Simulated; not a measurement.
## Zr2N(OH)2 MXene monolayer in a perpendicular field

The cell holds 7 atoms: 2 H, 2 O, 2 Zr and 1 N. Cell: a = 3.245 Å, b = 3.245 Å, c = 25.081 Å, α = 90.0°, β = 90.0°, γ = 120.0°. Vacuum lies along c.

```xyz
7
Lattice="3.2453 0.0000 0.0000 -1.6226 2.8105 0.0000 0.0000 0.0000 25.0810" Properties=species:S:1:pos:R:3
H     0.0000    1.8737    9.0000
O     0.0000    1.8737    9.9763
Zr    1.6226    0.9368   11.3246
N     0.0000    0.0000   12.5405
Zr    0.0000    1.8737   13.7564
O     1.6226    0.9368   15.1047
H     1.6226    0.9368   16.0810
```

```
method                                     : plane-wave DFT, PBE-D3(BJ), built-in PAW (and 1 further level or step)
program                                    : unnamed code
settings of one run                        : cutoff 420 eV, 18×18×1 k-mesh, smearing width 0.02585 eV, 1 layers, stack Zr2N(OH)2 MXene monolayer
cost                                       : 4 runs, 5 min in all on 2 threads of Intel Xeon Platinum 8259CL at 2.50GHz (Skylake/Cascade Lake), shared host (the runs of this entry)
notes                                      : The program’s warnings: xc potential rough in thin density. The first relaxation ran with spin and lost its moment, and the later runs have none; other magnetic states were not tried. Spin-orbit coupling is left out. The MXene’s terminations sit over the metal atoms of its far layer; the site over carbon or nitrogen, which some compounds prefer, was not run.
gap without field                          : none
work function, upper face                  : 2.36 eV
equivalent conductor thickness, atoms held : 12.8 Å
```

The induced dipole equals that of a perfect conductor 12.76 Å thick, while the outer atoms lie 7.08 Å apart. There is no gap over 0.03 eV, with or without the field.

[Logs are printed without paths, hosts, clocks, repeated set-up lines and the standing remarks that a program may print on its own settings, such as how far it seeks lower states.]

[Hosts, paths, dates, database ids (printed as entryN), source tags and the programs' standing remarks are cut or masked in the printed files.]

[Maps of the electrostatic potential energy from the program leave out the sawtooth potential of an applied field or a dipole correction, so their vacuum need not be flat; planar profiles and work functions include it.]
